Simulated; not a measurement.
## SiTe2 monolayer (1T): heat capacity C_V against temperature, fitted and tested on a withheld row

System: SiTe2 monolayer (1T), 1 Si and 2 Te in the cell. Cell as run: a = 3.714, b = 3.714, c = 30.424 Å, angles 90.0, 90.0, 120.0°, 3 atoms. From the study “Lattice dynamics of SiTe2 monolayer (1T)”.

Method: DFT LDA, scalar-relativistic, plane waves, PAW. Settings shared by all rows: cutoff 420 eV, 18×18×1 k-mesh, 6×6×1 q-mesh, Methfessel-Paxton occupations, smearing width 0.15 eV. Values taken over the cell's volume include its vacuum. The program's warnings: eigensolver not converged and symmetry narrowed by fft grid. In a sheet or slab the interpolated bending branch near Γ is rough, since the rotational sum rule isn't imposed. Spin-orbit coupling is left out, which can matter for the heavy elements here. A phonon run warned that its eigensolver left some bands unconverged in a pass. The starting cell was built on a prototype and not taken from a measurement. These are harmonic frequencies at zero temperature: anharmonic shifts, linewidths and thermal expansion are left out.

Harmonic thermodynamic functions per atom, from the density of states. Interpolated from a 6×6×1 q mesh.

The table, with one value held back:

```csv
temperature (K),heat capacity C_V (J/mol-atom/K)
0,0.00
100,17.34
200,22.27
300,23.65
400,24.19
500,?
600,24.59
700,24.68
800,24.74
900,24.78
1000,24.81
```

Q: What heat capacity C_V should the row at temperature = 500 K hold? Fit a suitable law to the other rows.

**Law.** At high temperature the harmonic heat capacity approaches 3R as C_V = 3R (1 − Θ²/20T² + b/T⁴), a parabola in 1/T², with Θ the second-moment Debye temperature. Only rows above 0.85 × 3R are used. In symbols, C_V = c0 + c1 w + c2 w², w = 10⁴/T², with heat capacity C_V in J/mol-atom/K.

**Fit.** Least squares on 8 rows gives c0 = 24.9288, c1 = -12.2258 and c2 = 6.3654.

```csv
temperature (K),w,computed,fit,computed − fit
200,0.25,22.27,22.270,0.000
300,0.11111,23.65,23.649,0.001
400,0.0625,24.19,24.190,0.000
600,0.027778,24.59,24.594,-0.004
700,0.020408,24.68,24.682,-0.002
800,0.015625,24.74,24.739,0.001
900,0.012346,24.78,24.779,0.001
1000,0.01,24.81,24.807,0.003
```

The intercept, 24.93, stands against 3R = 24.94 J/(mol K). From the linear term, Θ = √(−20 × 10⁴ c1 / c0) = 313 K.

**Prediction.** At temperature = 500 K, w = 0.04, so the law predicts 24.450 J/mol-atom/K. The computed value is 24.45 J/mol-atom/K, within one unit of its last digit of the prediction. The row lies between fitted rows, so this is an interpolation. The miss is of the size of the rounding of the printed values.

The run (DFPT phonons, LDA, SiTe2, 3 atoms, k-mesh 18×18×1, cutoff 420 eV, q-mesh 6×6×1) took 18 min on 8 threads of Arm Neoverse V1, shared host.

[Logs are printed without paths, hosts, clocks, repeated set-up lines and the standing remarks that a program may print on its own settings, such as how far it seeks lower states.]

[Hosts, paths, dates, database ids (printed as entryN), source tags and the programs' standing remarks are cut or masked in the printed files.]
